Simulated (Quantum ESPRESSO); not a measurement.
# puckered GeS, 1 layer, stepped through biaxial strain, part 2 of 7

Aim: how the results for puckered GeS, 1 layer change with biaxial strain.

Quantum ESPRESSO 7.5; plane-wave DFT, PBE, GBRV ultrasoft pseudopotentials.

So far. Step 2 (Variable-cell relaxation of the reference):  The last row is no step: it is a fresh SCF in the final cell with a new plane-wave basis, -0 meV from the row before.

## Step 3: Relaxation with pw.x, -4 %

Input file m0.relax.in:

```
&control
  prefix = 'm0.relax'
  outdir = './out'
  pseudo_dir = './pseudo'
  nstep = 40
  forc_conv_thr = 0.0003
  calculation = 'relax'
  tstress = .true.
/
&system
  ibrav = 0
  nat = 4
  ntyp = 2
  ecutwfc = 50
  ecutrho = 250
  occupations = 'smearing'
  smearing = 'fd'
  degauss = 0.002
/
&electrons
  conv_thr = 1e-09
  mixing_beta = 0.4
  electron_maxstep = 120
  mixing_mode = 'plain'
/
&ions
/
ATOMIC_SPECIES
  Ge  72.6300  ge_pbe_v1.4.uspp.F.UPF
  S   32.0600  s_pbe_v1.4.uspp.F.UPF
CELL_PARAMETERS angstrom
  4.33403351520000 0.00000000000000 0.00000000000000
  0.00000000000000 3.49477729152000 0.00000000000000
  0.00000000000000 0.00000000000000 17.44000000000000
ATOMIC_POSITIONS crystal
  Ge  0.068135627500 0.000000000000 0.426337155400
  S   0.431864372500 0.500000000000 0.439249835700
  S   0.931864372500 0.000000000000 0.560750164300
  Ge  0.568135627500 0.500000000000 0.573662844600
K_POINTS automatic
  8 8 1 0 0 0
```

Run with:

```sh
OMP_NUM_THREADS=1 mpirun -n 4 pw.x -nk 4 -in m0.relax.in > m0.relax.out
```

Log:

```text
[banner, memory and clock lines left out]
Program PWSCF v.7.5 starts
[citation notice left out]

[...]
Message from routine setup:
[...]
bravais-lattice index     =            0
     lattice parameter (alat)  =       8.1901  a.u.
     unit-cell volume          =    1782.6039 (a.u.)^3
     number of atoms/cell      =            4
     number of atomic types    =            2
     number of electrons       =        40.00
     number of Kohn-Sham states=           24
     kinetic-energy cutoff     =      50.0000  Ry
     charge density cutoff     =     250.0000  Ry
     scf convergence threshold =      1.0E-09
     mixing beta               =       0.4000
     number of iterations used =            8  plain     mixing
     energy convergence thresh.=      1.0E-04
     force convergence thresh. =      3.0E-04
     Exchange-correlation=  SLA  PW   PBX  PBC
                           (   1   4   3   4   0   0   0)
     nstep                     =           40

[...]
PseudoPot. # 1 for Ge read from file:
     ./pseudo/ge_pbe_v1.4.uspp.F.UPF
     Pseudo is Ultrasoft + core correction, Zval = 14.0
     Generated by new atomic code, or converted to UPF format
     Using radial grid of  873 points,  6 beta functions with:
                l(1) =   0
                l(2) =   0
                l(3) =   1
                l(4) =   1
                l(5) =   2
                l(6) =   2
     Q(r) pseudized with  8 coefficients,  rinner =    1.400   1.400   1.400
                                                       1.400   1.400

     PseudoPot. # 2 for S  read from file:
     ./pseudo/s_pbe_v1.4.uspp.F.UPF
     Pseudo is Ultrasoft + core correction, Zval =  6.0
     Generated by new atomic code, or converted to UPF format
     Using radial grid of  907 points,  6 beta functions with:
                l(1) =   0
                l(2) =   0
                l(3) =   1
                l(4) =   1
                l(5) =   2
                l(6) =   2
     Q(r) pseudized with  8 coefficients,  rinner =    1.300   1.300   1.300
                                                       1.300   1.300

     atomic species   valence    mass     pseudopotential
     Ge               14.00    72.63000     Ge( 1.00)
     S                 6.00    32.06000     S ( 1.00)

      4 Sym. Ops. (no inversion) found ( 2 have fractional translation)

[...]
number of k points=    25  Fermi-Dirac smearing, width (Ry)=  0.0020
[...]
Dense  grid:   119057 G-vectors     FFT dimensions: (  48,  36, 180)

     Smooth grid:    85133 G-vectors     FFT dimensions: (  40,  30, 150)

     Initial potential from superposition of free atoms

     starting charge      39.9982, renormalised to      40.0000

     negative rho (up, down):  1.658E-04 0.000E+00
     Starting wfcs are   26 randomized atomic wfcs

     per-process dynamical memory:   108.1 Mb

     Self-consistent Calculation

     iteration #  1     ecut=    50.00 Ry     beta= 0.40
     Davidson diagonalization with overlap
     ethr =  1.00E-02,  avg # of iterations =  2.9

     Threshold (ethr) on eigenvalues was too large:
     Diagonalizing with lowered threshold

     Davidson diagonalization with overlap
     ethr =  3.12E-04,  avg # of iterations =  2.3

     negative rho (up, down):  2.166E-04 0.000E+00

     total energy              =    -475.53548888 Ry
     estimated scf accuracy    <       0.12353880 Ry

     iteration #  2     ecut=    50.00 Ry     beta= 0.40
[...]
negative rho (up, down):  2.580E-04 0.000E+00

[...]
total energy              =    -475.55507854 Ry
     estimated scf accuracy    <       0.01403641 Ry

     iteration #  3     ecut=    50.00 Ry     beta= 0.40
[...]
negative rho (up, down):  3.058E-04 0.000E+00

[...]
total energy              =    -475.55545362 Ry
     estimated scf accuracy    <       0.00375629 Ry

     iteration #  4     ecut=    50.00 Ry     beta= 0.40
[...]
negative rho (up, down):  3.255E-04 0.000E+00

[...]
total energy              =    -475.55571763 Ry
     estimated scf accuracy    <       0.00017816 Ry

     iteration #  5     ecut=    50.00 Ry     beta= 0.40
[...]
negative rho (up, down):  3.323E-04 0.000E+00

[...]
total energy              =    -475.55574442 Ry
     estimated scf accuracy    <       0.00003287 Ry

     iteration #  6     ecut=    50.00 Ry     beta= 0.40
[...]
negative rho (up, down):  3.373E-04 0.000E+00

[...]
total energy              =    -475.55575297 Ry
     estimated scf accuracy    <       0.00000329 Ry

     iteration #  7     ecut=    50.00 Ry     beta= 0.40
[...]
negative rho (up, down):  3.402E-04 0.000E+00

[...]
total energy              =    -475.55575345 Ry
     estimated scf accuracy    <       0.00000073 Ry

     iteration #  8     ecut=    50.00 Ry     beta= 0.40
[...]
negative rho (up, down):  3.418E-04 0.000E+00

[...]
total energy              =    -475.55575365 Ry
     estimated scf accuracy    <       0.00000058 Ry

     iteration #  9     ecut=    50.00 Ry     beta= 0.40
[...]
negative rho (up, down):  3.429E-04 0.000E+00

[...]
total energy              =    -475.55575371 Ry
     estimated scf accuracy    <       0.00000003 Ry

     iteration # 10     ecut=    50.00 Ry     beta= 0.40
[...]
negative rho (up, down):  3.435E-04 0.000E+00

[...]
total energy              =    -475.55575372 Ry
     estimated scf accuracy    <          3.1E-09 Ry

     iteration # 11     ecut=    50.00 Ry     beta= 0.40
[...]
negative rho (up, down):  3.445E-04 0.000E+00

[...]
End of self-consistent calculation

          k = 0.0000 0.0000 0.0000 ( 10635 PWs)   bands (ev):

   -25.2658 -25.2545 -25.2483 -25.2451 -25.2139 -25.2046 -25.1990 -25.1940
   -25.1847 -25.1773 -15.7699 -13.9536  -8.7123  -5.9574  -5.6666  -4.9485
    -4.1373  -2.9356  -2.8117  -1.1234   0.3767   1.7546   2.6561   3.0663

          k = 0.0000 0.1550 0.0000 ( 10649 PWs)   bands (ev):

   -25.2634 -25.2522 -25.2496 -25.2463 -25.2132 -25.2047 -25.2001 -25.1958
[...]
atom    4 type  1   force =    -0.02190741    0.00000000    0.01286779

     Total force =     0.047711     Total SCF correction =     0.000136

     Computing stress (Cartesian axis) and pressure

     negative rho (up, down):  3.445E-04 0.000E+00
          total   stress  (Ry/bohr**3)                   (kbar)     P=       17.01
   0.00014865   0.00000000   0.00000000           21.87        0.00        0.00
   0.00000000   0.00015650   0.00000000            0.00       23.02        0.00
   0.00000000   0.00000000   0.00004182            0.00        0.00        6.15

     BFGS Geometry Optimization
     Energy error            =      2.3E-03 Ry
     Gradient error          =      2.2E-02 Ry/Bohr

     number of scf cycles    =   1
     number of bfgs steps    =   0

     energy             new  =    -475.5557537232 Ry

     new trust radius        =       0.0254069753 bohr
     new conv_thr            =       0.0000000010 Ry

ATOMIC_POSITIONS (crystal)
Ge               0.0654607750        0.0000000000        0.4259467116
S                0.4345392250        0.5000000000        0.4391416217
S                0.9345392250        0.0000000000        0.5608583783
Ge               0.5654607750        0.5000000000        0.5740532884

[...]
NEW-OLD atomic charge density approx. for the potential

     negative rho (up, down):  3.385E-04 0.000E+00

     per-process dynamical memory:   114.7 Mb

[...]
!    total energy              =    -475.55769011 Ry
[...]
Total force =     0.033636     Total SCF correction =     0.000070
[...]
number of bfgs steps    =   1
[...]
energy             new  =    -475.5576901111 Ry
[...]
new trust radius        =       0.0279476729 bohr
[...]
!    total energy              =    -475.55906734 Ry
[...]
Total force =     0.019065     Total SCF correction =     0.000074
[...]
number of bfgs steps    =   2
[...]
energy             new  =    -475.5590673363 Ry
[...]
new trust radius        =       0.0364336992 bohr
[...]
!    total energy              =    -475.55976427 Ry
[...]
Total force =     0.001912     Total SCF correction =     0.000027
[...]
number of bfgs steps    =   3
[...]
energy             new  =    -475.5597642678 Ry
[...]
new trust radius        =       0.0030660183 bohr
[...]
!    total energy              =    -475.55977047 Ry
[...]
Total force =     0.001188     Total SCF correction =     0.000008
[...]
number of bfgs steps    =   4
[...]
energy             new  =    -475.5597704726 Ry
[...]
new trust radius        =       0.0013966412 bohr
[...]
!    total energy              =    -475.55977229 Ry
[...]
Total force =     0.001161     Total SCF correction =     0.000010
[...]
number of bfgs steps    =   5
[...]
energy             new  =    -475.5597722932 Ry
[...]
new trust radius        =       0.0015363053 bohr
[...]
!    total energy              =    -475.55977443 Ry
[...]
Total force =     0.001156     Total SCF correction =     0.000004
[...]
number of bfgs steps    =   6
[...]
energy             new  =    -475.5597744296 Ry
[...]
new trust radius        =       0.0023044580 bohr
[...]
!    total energy              =    -475.55977765 Ry
[...]
Total force =     0.001142     Total SCF correction =     0.000005
[...]
number of bfgs steps    =   7
[...]
energy             new  =    -475.5597776549 Ry
[...]
new trust radius        =       0.0034566870 bohr
[...]
Self-consistent Calculation

     iteration #  1     ecut=    50.00 Ry     beta= 0.40
     Davidson diagonalization with overlap
     ethr =  1.00E-06,  avg # of iterations =  2.0

     Threshold (ethr) on eigenvalues was too large:
     Diagonalizing with lowered threshold

     Davidson diagonalization with overlap
     ethr =  4.68E-09,  avg # of iterations =  5.1

     negative rho (up, down):  3.484E-04 0.000E+00

     total energy              =    -475.55978214 Ry
     estimated scf accuracy    <       0.00000073 Ry

[...]
iteration #  7     ecut=    50.00 Ry     beta= 0.40
[...]
negative rho (up, down):  3.480E-04 0.000E+00

[...]
End of self-consistent calculation

          k = 0.0000 0.0000 0.0000 ( 10635 PWs)   bands (ev):

   -25.2542 -25.2460 -25.2384 -25.2361 -25.2094 -25.2005 -25.1956 -25.1915
   -25.1828 -25.1761 -15.4582 -13.6615  -8.5885  -5.8763  -5.5963  -4.9529
    -3.7490  -3.0408  -2.4251  -1.1541   0.3517   2.2201   2.9711   3.0551

          k = 0.0000 0.1550 0.0000 ( 10649 PWs)   bands (ev):

   -25.2516 -25.2435 -25.2399 -25.2374 -25.2088 -25.2006 -25.1966 -25.1931
   -25.1818 -25.1756 -15.3177 -13.5729  -8.7059  -6.1470  -5.4868  -4.8521
    -4.0988  -3.1129  -2.4971  -1.2199   0.4938   2.4880   2.9434   3.1629

[...]
the Fermi energy is    -0.2168 ev

!    total energy              =    -475.55978218 Ry
     estimated scf accuracy    <          2.9E-12 Ry
     smearing contrib. (-TS)   =      -0.00000000 Ry
     internal energy E=F+TS    =    -475.55978218 Ry

     The total energy is F=E-TS. E is the sum of the following terms:
     one-electron contribution =   -1385.76687418 Ry
     hartree contribution      =     712.61526051 Ry
     xc contribution           =    -133.36324109 Ry
     ewald contribution        =     330.95507258 Ry

     convergence has been achieved in   7 iterations

     negative rho (up, down):  3.480E-04 0.000E+00

     Forces acting on atoms (cartesian axes, Ry/au):

     atom    1 type  1   force =     0.00017240   -0.00000000    0.00070084
     atom    2 type  2   force =    -0.00017240    0.00000000   -0.00027057
     atom    3 type  2   force =    -0.00017240    0.00000000    0.00027057
     atom    4 type  1   force =     0.00017240    0.00000000   -0.00070084

     Total force =     0.001117     Total SCF correction =     0.000003

     Computing stress (Cartesian axis) and pressure

     negative rho (up, down):  3.480E-04 0.000E+00
          total   stress  (Ry/bohr**3)                   (kbar)     P=        9.19
   0.00006799   0.00000000   0.00000000           10.00        0.00        0.00
   0.00000000   0.00012191   0.00000000            0.00       17.93        0.00
   0.00000000   0.00000000  -0.00000255            0.00        0.00       -0.37

     Energy error            =      4.5E-06 Ry
     Gradient error          =      7.0E-04 Ry/Bohr

     number of scf cycles    =   9
     number of bfgs steps    =   8

     energy             old  =    -475.5597776549 Ry
     energy             new  =    -475.5597821830 Ry

     CASE: energy            _new < energy            _old

     new trust radius        =       0.0051850305 bohr
     new conv_thr            =            1.0E-11 Ry

ATOMIC_POSITIONS (crystal)
Ge               0.0581137711        0.0000000000        0.4250862528
S                0.4418862289        0.5000000000        0.4383058011
S                0.9418862289       -0.0000000000        0.5616941989
Ge               0.5581137711        0.5000000000        0.5749137472

[...]
NEW-OLD atomic charge density approx. for the potential

     negative rho (up, down)
```

Run time: 7.8 min. Hardware: 4 MPI ranks of Arm Neoverse V1, shared host; peak memory 0.9 GiB; 31 min of CPU time.

Relaxation path:

| step | energy less that of the first step (eV) | largest force (eV/Å) |
| --- | --- | --- |
| 1 | 0.0000 | 0.6532 |
| 2 | -0.0263 | 0.4609 |
| 3 | -0.0451 | 0.2597 |
| 4 | -0.0546 | 0.0300 |
| 5 | -0.0547 | 0.0198 |
| 6 | -0.0547 | 0.0174 |
| 7 | -0.0547 | 0.0153 |
| 8 | -0.0547 | 0.0167 |
| 9 | -0.0548 | 0.0186 |
| 10 | -0.0549 | 0.0197 |
| 11 | -0.0550 | 0.0186 |
| 12 | -0.0550 | 0.0152 |
| 13 | -0.0550 | 0.0113 |
| 14 | -0.0550 | 0.0068 |

The atoms that moved most (Å):

| atom | dx | dy | dz | length |
| --- | --- | --- | --- | --- |
| S3 | 0.044 | 0.000 | 0.025 | 0.051 |
| S2 | 0.044 | 0.000 | -0.025 | 0.051 |
| Ge4 | -0.044 | 0.000 | 0.014 | 0.046 |
| Ge1 | -0.044 | 0.000 | -0.014 | 0.046 |

The relaxation lowers the energy by 14 meV an atom.

This step gave:

| Property | Result |
| --- | --- |
| free energy | -6470.3207 eV |
| Fermi energy | -0.3062 eV |

(Part 2 of 7 ends here.)

[Logs are printed without paths, hosts, clocks, repeated set-up lines and the standing remarks that a program may print on its own settings, such as how far it seeks lower states.]

[Hosts, paths, dates, database ids (printed as entryN), source tags and the programs' standing remarks are cut or masked in the printed files.]

[Maps of the electrostatic potential energy from the unnamed code leave out the sawtooth potential of an applied field or a dipole correction, so their vacuum need not be flat; planar profiles and work functions include it.]
